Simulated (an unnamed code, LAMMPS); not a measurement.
# Aqueous Zn2+ and SO4 2-, 3.4 mol of salt per kg of water at 330 K (165 atoms): cheaper and dearer calculations compared, part 3 of 4

Aim: see how far forces, energy, pressure and gap of aqueous Zn2+ and SO4 2-, 3.4 mol of salt per kg of water at 330 K (165 atoms) move when the settings change, and what each change costs. A setting counts as converged where the r.m.s. difference of forces stays under 1 % of the r.m.s. force.

unnamed code; Kohn-Sham DFT, PBE+D4, PAW (set soft_2), plane waves.

The cell: 61 O, 3 S, 98 H and 3 Zn. The network of contacts between molecules at the start is that of the classical potential that made the cell. The density was typed from a rule of thumb and may lie off the real one at this temperature. Only the Γ point is sampled in the main run, in a cell whose shortest periodic width is 11 Å.

So far. Step 6 (Accuracy high): Forces differ from the reference by 0.012 meV/Å r.m.s., 0.0013 % of their size, well within a tolerance of 1 %. Step 7 (Functional BLYP+D4): The session had allowed this step about 11 min.

## Step 8: Spin polarised

Spin is switched on, but no starting moments are typed.

This step: Kohn-Sham DFT, PBE+D4, PAW (set soft_2), plane waves (unnamed code).

input.yaml reads:

```yaml
crystal:
  lattice:
    - [11.34645, 0.0, 0.0]
    - [0.0, 11.34645, 0.0]
    - [0.0, 0.0, 11.34645]
  atoms:
    [... the 165 atom lines of step 3 ...]
kpoints:
  mp_grid: { grid: [1, 1, 1] }
hamiltonian:
  xc: pbe
  dispersion: d4
scf:
  occupations: { method: gaussian, width: 0.025 }
  lower_state_search: "off"
output:
  forces: true
  stress: true
  populations: true
  dos:
    method: { smearing: { sigma: 0.1 } }
    de: 0.1
    projected: { site_lists: { H: [H], O: [O], S: [S], Zn: [Zn] } }
  eigenvalues: true
magnetization:
  spin_polarized: true
```

Started as:

```bash
$ dft run input.yaml --threads 4 --pin off --max-ram 8192MiB --backend cpu --events-out ev --progress --plain --runs-dir out
```

Numbers of over 12 decimals in the logs are rounded to 6 here.

The program printed:

```text
[...]
Crystal: 165 atoms, lattice volume = 1460.764 Å³
Basis set: ecut = 420 eV, 28425 PW (Γ), exchange–correlation on 160×160×160 points (8 copies of the dense FFT grid, shifted against one another)
Bands: 424, of which v1, the nominal top of the filled ones, is band 259 counted from 1 (258 counted from 0)
Symmetry: 1 space group operations
[...]
k-points: 1
[...]
SCF iter   1: F=—  HF=-48922.085552 eV  |F-HF|=—  |Δ(HF+E_count)|=         —  Δρ=6.54e-2 (↑6.54e-2 ↓6.54e-2)  dr2=2.29e2  dr2_m=0.00e0  M=0.000 μB ∫|m|=0.000 μB  β_m=0.30  ethr=3.10e-3  ⟨swp⟩=5.0  Hψ=1753  notcnv=0  defer=112
[...]
spin=Collinear: Resta preconditioning applied to the charge; magnetization (m = ρ↑ − ρ↓) channel mixes plain (no charge-response kernel on spin).
SCF iter   2: F=—  HF=-48863.889804 eV  |F-HF|=—  |Δ(HF+E_count)|=    5.82e1  Δρ=3.21e-2 (↑3.21e-2 ↓3.21e-2)  dr2=5.48e1  dr2_m=0.00e0  M=0.000 μB ∫|m|=0.000 μB  β_m=0.42  ethr=3.10e-3  ⟨swp⟩=3.0  Hψ=757  notcnv=0  defer=158
SCF iter   3: F=—  HF=-48849.001675 eV  |F-HF|=—  |Δ(HF+E_count)|=    1.49e1  Δρ=1.35e-2 (↑1.35e-2 ↓1.35e-2)  dr2=5.49e0  dr2_m=0.00e0  M=0.000 μB ∫|m|=0.000 μB  β_m=0.62  ethr=3.10e-3  ⟨swp⟩=2.0  Hψ=690  notcnv=0  defer=158
[...]
SCF iter  12: F=—  HF=-48847.968538 eV  |F-HF|=—  |Δ(HF+E_count)|=   1.39e-7  Δρ=1.58e-6 (↑1.58e-6 ↓1.58e-6)  dr2=1.13e-7  dr2_m=0.00e0  M=0.000 μB ∫|m|=0.000 μB  β_m=0.67  ethr=1.93e-11  ⟨swp⟩=16.0  Hψ=2990  notcnv=0
SCF iter  13: F=-48847.968538 eV  HF=-48847.968538 eV  |F-HF|=5.74e-9  |Δ(HF+E_count)|=   1.23e-9  Δρ=5.49e-7 (↑5.49e-7 ↓5.49e-7)  dr2=1.56e-8  dr2_m=0.00e0  M=0.000 μB ∫|m|=0.000 μB  ethr=1.93e-11  ⟨swp⟩=5.0  Hψ=1397  notcnv=0
SCF 1 converged in 13 iterations: F = -48847.968538 eV  dr2 = 1.56e-8
[...]
SCF converged after 13 iterations
Magnetization: 0.0000 μB (259.0000 up, 259.0000 down)
Absolute magnetization: 0.0000 μB (∫|ρ↑−ρ↓|)
[...]
Per-site moments (μB) at R_I (Å): [(0.0, 0.581465), (0.0, 0.581465), (0.0, 0.601840), (0.0, 0.600615), (0.0, 0.594295), (0.0, 0.592580), (0.0, 0.589134), (0.0, 0.599169), [...]
Free energy (F): -48847.968538 eV
[...]
Internal energy: -48847.968538 eV  (E = F + TS)
E sigma→0 (E₀):  -48847.968538 eV
Fermi energy:    1.860926 eV
[...]
Σ components = -48847.968538   (vs F -48847.968538, Δ=0.00e0)
--- Forces (eV/Å), atoms counted from 1 ---
  atom   1  O     -2.76581081     0.47730540     3.19651394
  atom   2  S      4.39081334    -0.37290147    -1.79114996
  atom   3  O     -4.73570358    -1.34509403    -0.41951355
  atom   4  O     -0.18461443     1.24580099    -1.25275674
[...]
atom 165  Zn     4.14796272     0.60682386     1.07557692
  max |Σ_I F_I| component: 4.30e-5 eV/Å
--- Stress (GPa, compression-positive) ---
        4.107651       0.381312       0.310838
        0.381312       3.814132      -0.144232
        0.310838      -0.144232       4.728249
  P = ⅓ Tr σ = 4.2167 GPa (42.167 kbar)
--- Band table (eV) ---
[...]
--- Löwdin populations: 165 sites ---
  site symbol       q [e]    m [muB]
     0      O      6.7195     0.0000
     1      S      3.4147     0.0000
     2      O      6.8651     0.0000
[...]
164     Zn     10.4241     0.0000
  spilling = 0.011851 (of n_electrons = 518.000000)
```

Run time: 39 s. Hardware: 4 threads of Arm Neoverse V2, shared host; peak memory 2.3 GiB.

The program notes that spin was on with no starting moments.

Keys that differ from the reference: magnetization.spin_polarized = true and scf.lower_state_search = "off".

Forces differ from the reference by 0.012 meV/Å r.m.s., 0.0013 % of their size. The run ended on the unpolarised solution; from a start without moments that doesn't show that none is preferred.

The run gave:

* free energy: -48847.9685 eV
* free energy per atom: -296.0483 eV/atom
* SCF cycles: 13
* pressure: 4.217 GPa
* r.m.s. force component: 0.9566 eV/Å
* longest force: 5.111 eV/Å
* Fermi energy: 1.861 eV
* gap (highest filled to lowest empty level): 3.842 eV
* spilling of the projection: 0.01185

Length of the force by element and coordination:

```
element  coordination  atoms  mean length of the force (eV/Å)  spread  least  most
      H           all     98                             1.02   0.306  0.275  1.64
      O           all     61                             1.68    1.23  0.253  5.11
      O             1     10                             3.04   0.849   1.78  4.25
      O             2     35                            0.988    1.04  0.253  5.11
      O             3     16                             2.35   0.504   1.64  3.55
      S           all      3                             3.53   0.974   2.38  4.76
     Zn           all      3                             3.06    1.76  0.573  4.33
```

Löwdin charges by element and coordination (they lack the spilled electrons, 0.037 e an atom on average):

| element | coordination | atoms | mean charge (e) | spread | least | most |
| --- | --- | --- | --- | --- | --- | --- |
| H | all | 98 | 0.384 | 0.0121 | 0.356 | 0.409 |
| O | all | 61 | -0.720 | 0.0405 | -0.871 | -0.669 |
| O | 1 | 10 | -0.744 | 0.0212 | -0.788 | -0.713 |
| O | 2 | 35 | -0.703 | 0.0437 | -0.871 | -0.669 |
| O | 3 | 16 | -0.744 | 0.0161 | -0.771 | -0.719 |
| S | all | 3 | 2.58 | 0.0066 | 2.58 | 2.59 |
| Zn | all | 3 | 1.57 | 0.0121 | 1.55 | 1.58 |

States in the cell by windows of 1 eV, zero at the Fermi level; the larger projections on atomic orbitals stand beside the total:

```
from (eV)  to (eV)  total up  total down   O p   H s  Zn d  O s
      -18      -14       0.0         0.0   0.0   0.0   0.0  0.0
      -14      -13       1.0         1.0   0.9   0.2   0.0  0.6
      -13      -12       2.0         2.0   1.9   0.4   0.1  1.2
      -12      -11       2.0         2.0   2.6   0.5   0.1  0.3
      -11      -10      11.3        11.3  14.8   5.1   0.1  1.0
      -10       -9      27.7        27.7  38.3  14.9   0.4  0.8
       -9       -8      19.6        19.6  27.4   7.7   0.6  1.7
       -8       -7       9.7         9.7  13.2   1.3   3.3  1.0
       -7       -6      21.3        21.3  33.6   2.6   2.8  2.7
       -6       -5      25.9        25.9  37.3   1.9   9.0  2.6
       -5       -4      18.5        18.5  30.8   0.8   3.4  1.4
       -4       -3      40.5        40.5  75.2   0.5   4.0  0.6
       -3       -2      17.3        17.3  28.3   0.3   4.9  0.7
       -2       -1       1.1         1.1   1.1   0.0   0.9  0.1
       -1        1       0.0         0.0   0.0   0.0   0.0  0.0
        1        2       0.9         0.9   0.1   1.1   0.0  0.4
        2        3       0.1         0.1   0.0   0.2   0.0  0.1
        3        4       6.0         6.0   1.2   6.9   0.0  2.1
        4        5       9.6         9.6   2.1   9.9   0.0  2.6
```

Between -26 and -18 eV lie 116 more states.

The levels nearest the highest filled one (over half full), pooled over k-points and spins:

```
level less the highest filled one (eV)  occupation
                                -0.194           1
                                -0.194           1
                                -0.153           1
                                -0.153           1
                                     0           1
                                     0           1
                                  3.84           0
                                  3.84           0
                                  5.11           0
                                  5.11           0
                                  5.27           0
                                  5.27           0
```

## Step 9: Cutoff 300 eV

The basis is cut, and this run measures the price in accuracy. It goes from 420 to 300 eV.

input.yaml, the sections that differ from step 8:

```yaml
scf:
  occupations: { method: gaussian, width: 0.025 }
output:
  forces: true
  stress: true
  populations: intrinsic
  dos:
    method: { smearing: { sigma: 0.1 } }
    de: 0.1
    projected: { site_lists: { H: [H], O: [O], S: [S], Zn: [Zn] } }
  eigenvalues: true
basis:
  ecutwfc: "300 eV"
# crystal, kpoints, hamiltonian: as in step 8
# magnetization: removed
```

The program printed:

```text
Warning: basis.ecutwfc = 300 eV is below the records' recommended 420 eV, and the density's cutoff is lower with it unless basis.ecutrho_ratio is high enough to keep the records' density cutoff: compare with a run at a higher cutoff
[...]
Crystal: 165 atoms, lattice volume = 1460.764 Å³
Basis set: ecut = 300 eV, 17077 PW (Γ), exchange–correlation on 144×144×144 points (8 copies of the dense FFT grid, shifted against one another)
Bands: 424, of which v1, the nominal top of the filled ones, is band 259 counted from 1 (258 counted from 0)
Symmetry: 1 space group operations
[...]
k-points: 1
[...]
SCF iter   1: F=—  HF=-48814.512523 eV  |F-HF|=—  |Δ(HF+E_count)|=         —  Δρ=1.82e-2  dr2=1.16e0  ethr=1.77e-3  ⟨swp⟩=6.0  Hψ=1973  notcnv=0  defer=67
[...]
SCF iter  10: F=-48814.416962 eV  HF=-48814.416962 eV  |F-HF|=1.07e-8  |Δ(HF+E_count)|=   5.20e-8  Δρ=1.17e-6  dr2=1.87e-8  ethr=1.93e-11  ⟨swp⟩=14.0  Hψ=2512  notcnv=0
SCF 1 converged in 10 iterations: F = -48814.416962 eV  dr2 = 1.87e-8
[...]
SCF converged after 10 iterations
Free energy (F): -48814.416962 eV
[...]
Internal energy: -48814.416962 eV  (E = F + TS)
E sigma→0 (E₀):  -48814.416962 eV
Fermi energy:    1.805670 eV
[...]
--- Forces (eV/Å), atoms counted from 1 ---
  atom   1  O     -2.97761888     0.48494713     3.48263971
  atom   2  S      4.34930530    -0.40210229    -1.77027915
  atom   3  O     -4.72831450    -1.44498384    -0.40054232
  atom   4  O     -0.21208319     1.57924196    -1.44791989
  atom   5  O     -0.65198076    -1.20561758    -1.94536726
  atom   6  O      0.78468406     3.04451829    -1.18014807
  atom   7  S     -1.58308514    -1.18762648    -1.27816373
  atom   8  O      1.10138026    -1.35163661    -1.66273668
  atom   9  O     -3.21218810     0.74140855     0.91070092
  atom  10  O      3.28905104    -0.53237530     2.72044548
  atom  11  O     -0.29495741     3.63925656     1.83900651
  atom  12  S     -1.47355317    -2.09875854     2.30114726
  atom  13  O     -1.03149705    -0.08810939    -4.05219580
  atom  14  O      4.31334706     1.59395193    -2.29917453
[...]
atom 164  Zn     0.13603088    -0.59099061    -0.12759533
  atom 165  Zn     4.49469854     0.66351408     1.17057677
  max |Σ_I F_I| component: 4.57e-5 eV/Å
--- Stress (GPa, compression-positive) ---
        3.999054       0.395301       0.371773
        0.395301       3.582874      -0.146812
        0.371773      -0.146812       4.567641
  P = ⅓ Tr σ = 4.0499 GPa (40.499 kbar)
--- Band table (eV) ---
[...]
--- intrinsic populations: 165 sites ---
  site symbol       q [e]
     0      O      6.8564
     1      S      3.4522
     2      O      7.0075
[...]
164     Zn     10.4374
  spilling = 0.000000 (of n_electrons = 518.000000)
```

It took 23 s on 4 threads; peak memory 1.4 GiB; 88 s of CPU time.

The program notes that the cutoff lies under the one recommended for these potentials.

Forces differ from the reference by 61 meV/Å r.m.s., 6.4 % of their size, far over a tolerance of 1 %; the energy by +203 meV/atom, the pressure by -0.17 GPa and the gap by +0.018 eV. The setting is coarser than the default on purpose.

## Step 10: Changed: basis.ecutrho_ratio = 9

Changed here: basis.ecutrho_ratio = 9.

input.yaml: that of step 9 with these lines changed.

```diff
@@ -17,5 +17,5 @@
   stress: true
-  populations: intrinsic
+  populations: true
   dos:
-    method: { smearing: { sigma: 0.1 } }
+    method: { smearing: { sigma: 0.15 } }
     de: 0.1
@@ -24,2 +24,2 @@
 basis:
-  ecutwfc: "300 eV"
+  ecutrho_ratio: 9
```

The program printed:

```text
[...]
Crystal: 165 atoms, lattice volume = 1460.764 Å³
Basis set: ecut = 420 eV, 28425 PW (Γ), exchange–correlation on 240×240×240 points (8 copies of the dense FFT grid, shifted against one another)
Bands: 424, of which v1, the nominal top of the filled ones, is band 259 counted from 1 (258 counted from 0)
Symmetry: 1 space group operations
[...]
k-points: 1
[...]
SCF iter   1: F=—  HF=-48848.103458 eV  |F-HF|=—  |Δ(HF+E_count)|=         —  Δρ=3.61e-3  dr2=1.73e-1  ethr=1.77e-3  ⟨swp⟩=5.0  Hψ=1771  notcnv=0  defer=139
[...]
SCF iter   8: F=—  HF=-48847.968857 eV  |F-HF|=—  |Δ(HF+E_count)|=   1.10e-6  Δρ=8.90e-6  dr2=1.01e-6  ethr=6.39e-10  ⟨swp⟩=3.0  Hψ=536  notcnv=0  defer=158
SCF iter   9: F=-48847.968857 eV  HF=-48847.968857 eV  |F-HF|=1.59e-8  |Δ(HF+E_count)|=   7.72e-8  Δρ=2.28e-6  dr2=7.42e-8  ethr=1.93e-11  ⟨swp⟩=15.0  Hψ=2867  notcnv=0
SCF 1 converged in 9 iterations: F = -48847.968857 eV  dr2 = 7.42e-8
[...]
SCF converged after 9 iterations
Free energy (F): -48847.968857 eV
[...]
Internal energy: -48847.968857 eV  (E = F + TS)
E sigma→0 (E₀):  -48847.968857 eV
Fermi energy:    1.860949 eV
[...]
Σ components = -48847.968857   (vs F -48847.968857, Δ=0.00e0)
--- Forces (eV/Å), atoms counted from 1 ---
  atom   1  O     -2.76583121     0.47730658     3.19654873
  atom   2  S      4.39083038    -0.37290463    -1.79115376
  atom   3  O     -4.73567730    -1.34510465    -0.41950023
  atom   4  O     -0.18460976     1.24583906    -1.25276513
[...]
atom 165  Zn     4.14795599     0.60679790     1.07555485
  max |Σ_I F_I| component: 4.78e-5 eV/Å
--- Stress (GPa, compression-positive) ---
        4.107744       0.381311       0.310832
        0.381311       3.814213      -0.144231
        0.310832      -0.144231       4.728332
  P = ⅓ Tr σ = 4.2168 GPa (42.168 kbar)
--- Band table (eV) ---
[...]
--- Löwdin populations: 165 sites ---
  site symbol       q [e]
     0      O      6.7195
     1      S      3.4147
     2      O      6.8651
[...]
164     Zn     10.4241
  spilling = 0.011851 (of n_electrons = 518.000000)
```

Elapsed: 35 s, on 4 threads; peak memory 3.1 GiB; 2.3 min of CPU time.

Forces differ from the reference by 0.004 meV/Å r.m.s., 4.0e-4 % of their size, well within a tolerance of 1 %.

Runs without a result: functional BLYP+D4 (cut at the time limit).

## Step 11: All settings compared

Each row is set against the plane-wave reference (Kohn-Sham DFT, PBE+D4, PAW (set soft_2), plane waves; r.m.s. force component 0.957 eV/Å). Energies are set beside the reference only for runs with its functional, potentials and electron count. The program adds a Pulay correction for the finite basis to its stress, so pressure follows the cutoff otherwise than in a code without one. Times are for 4 threads of Arm Neoverse V2, shared host. The reference's time includes ELF and grids, which some other runs skip.

| run | Δ force, r.m.s. (meV/Å) | share of r.m.s. force (%) | Δ energy (meV/atom) | Δ pressure (GPa) | Δ gap (eV) | cycles | time | host memory (GiB) |
| --- | --- | --- | --- | --- | --- | --- | --- | --- |
| reference | - | - | - | - | - | 9 | 33 s | 2.0 |
| support functions low | 12.0 | 1.26 | -6.25 | -0.0907 | -0.0017 | 16 | 3.8 min | 3.8 |
| k-mesh 2×2×2 | 1.47 | 0.154 | -0.286 | -0.0021 | -4.0e-4 | 9 | 4.2 min | 6.1 |
| accuracy high | 0.012 | 0.0013 | 0 | 0 | 0 | 12 | 36 s | 2.2 |
| spin polarised § | 0.012 | 0.0013 | 0 | -1.0e-4 | 1.0e-4 | 13 | 39 s | 2.3 |
| cutoff 300 eV | 60.8 | 6.36 | 203 | -0.167 | 0.0182 | 10 | 23 s | 1.4 |
| basis.ecutrho_ratio = 9 | 0.004 | 4.0e-4 | -0.0019 | 0 | 0 | 9 | 35 s | 3.1 |

§ No starting moments were typed, so this run doesn't test for magnetism.

(Continued in part 4 of 4.)

[Logs are printed without paths, hosts, clocks, repeated set-up lines and the standing remarks that a program may print on its own settings, such as how far it seeks lower states.]

[Hosts, paths, dates, database ids (printed as entryN), source tags and the programs' standing remarks are cut or masked in the printed files.]
